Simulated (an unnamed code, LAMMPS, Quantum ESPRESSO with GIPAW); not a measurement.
# P8Zn4O24: predicting 31P parameters site by site

The model is a phosphate glass of 36 atoms, P8Zn4O24, relaxed by DFT.

```
P Zn O
1.0
     7.65323    0.00000    0.00000
     0.00000    7.65323    0.00000
     0.00000    0.00000    7.65323
P Zn O
8 4 24
Direct
  0.24433 0.79209 0.55008
  0.42245 0.68020 0.90663
  0.65204 0.00590 0.01492
  0.01324 0.38197 0.82614
  0.85215 0.84055 0.56456
  0.60379 0.32708 0.78385
  0.15588 0.15399 0.12553
  0.78431 0.58868 0.28362
  0.35786 0.50007 0.26680
  0.55038 0.08354 0.44496
  0.96811 0.23049 0.46871
  0.01631 0.78677 0.99412
  0.34749 0.74246 0.73000
  0.51729 0.49672 0.87158
  0.61429 0.04366 0.20128
  0.55109 0.82769 0.95923
  0.22164 0.62858 0.44456
  0.58567 0.60425 0.28778
  0.29285 0.64662 0.04922
  0.84701 0.43320 0.38776
  0.53432 0.30089 0.60316
  0.31352 0.25981 0.19600
  0.03213 0.09939 0.27078
  0.83458 0.98486 0.95081
  0.34381 0.94435 0.47742
  0.05146 0.57236 0.81755
  0.19464 0.99687 0.00925
  0.86163 0.61179 0.10208
  0.80006 0.35549 0.80745
  0.09117 0.26828 0.68446
  0.55516 0.16302 0.90133
  0.78958 0.03352 0.54900
  0.04857 0.30387 0.01223
  0.06028 0.86358 0.61831
  0.75224 0.72665 0.68250
  0.86376 0.76899 0.37181
```

Atoms are numbered through the whole cell, in this order.

```
atom  surroundings   further  mean bond (Å)  bridge angle (°)
  P1            Q2  next 2 P          1.557               154
  P2            Q3  next 3 P          1.549               169
  P3            Q2  next 2 P          1.564               154
  P4            Q2  next 2 P          1.555               162
  P5            Q2  next 2 P          1.564               134
  P6            Q3  next 3 P          1.554               161
  P7            Q1  next 1 P          1.562               146
  P8            Q1  next 1 P          1.552               131
```

Estimate the calculated NMR parameters of the sites listed (PBE; shieldings by GIPAW, field gradients by a separate PAW run).

σ_iso is given with the printed shape term taken off. These nuclei have spin ½ and no quadrupolar coupling.

```
atom  σ_iso (ppm)  span (ppm)
  P1        324.7       263.8
  P2        360.7       180.9
  P3        342.9       320.4
  P4        321.3       270.1
  P5        306.1       276.2
  P6        356.6       202.1
  P7        285.6       173.7
  P8        300.9       158.7
```

The mean 31P shift (read from the shieldings) falls with the number of bridging anions, by 30 to 35 ppm per bridge from Q1 to Q3, the order on which Qn assignments rest, though with so few atoms angles weigh in as well. A cell this small, quenched at 10 K/ps, samples local units but gives no reliable shares of them. The cell's shape was held, which leaves principal stresses that differ by up to 7.3 GPa. The response used a single k-point, (¼, ¼, ¼). In tests on three oxide cells of about 25 atoms that left errors of 1 to 3.5 ppm on Si and Al, under 1 ppm on B, Li and H and 5 to 12 ppm on O (r.m.s., against a shifted 2×2×2 mesh); other nuclei were not tested. Spans missed by up to 10 ppm on Si and Al and by tens of ppm on O, so none are given for anions. The reference line of 31P has a scatter of 1.1 ppm.

Measured cost of this study's runs, whether or not they are used above (PBE, ZnP2O6, 36 atoms), on shared hosts:

| program | run | k-mesh | cutoff | hardware | wall time |
| --- | --- | --- | --- | --- | --- |
| unnamed code | SCF and fields at the nuclei | 2×2×2 | 420 eV | 2 threads of Intel Xeon at 2.30GHz | 20 s |

Each time is that of one step. Some steps read the files of earlier runs, which need not all be listed here.

[Logs are printed without paths, hosts, clocks, repeated set-up lines and the standing remarks that a program may print on its own settings, such as how far it seeks lower states.]

[Hosts, paths, dates, database ids (printed as entryN), source tags and the programs' standing remarks are cut or masked in the printed files.]

[Where a shifted k mesh is named, it is that of the shielding runs; field gradients and relaxations by the unnamed code can have run on the unshifted mesh.]

[This study's Quantum ESPRESSO runs used a patched development version (8.0dev).]
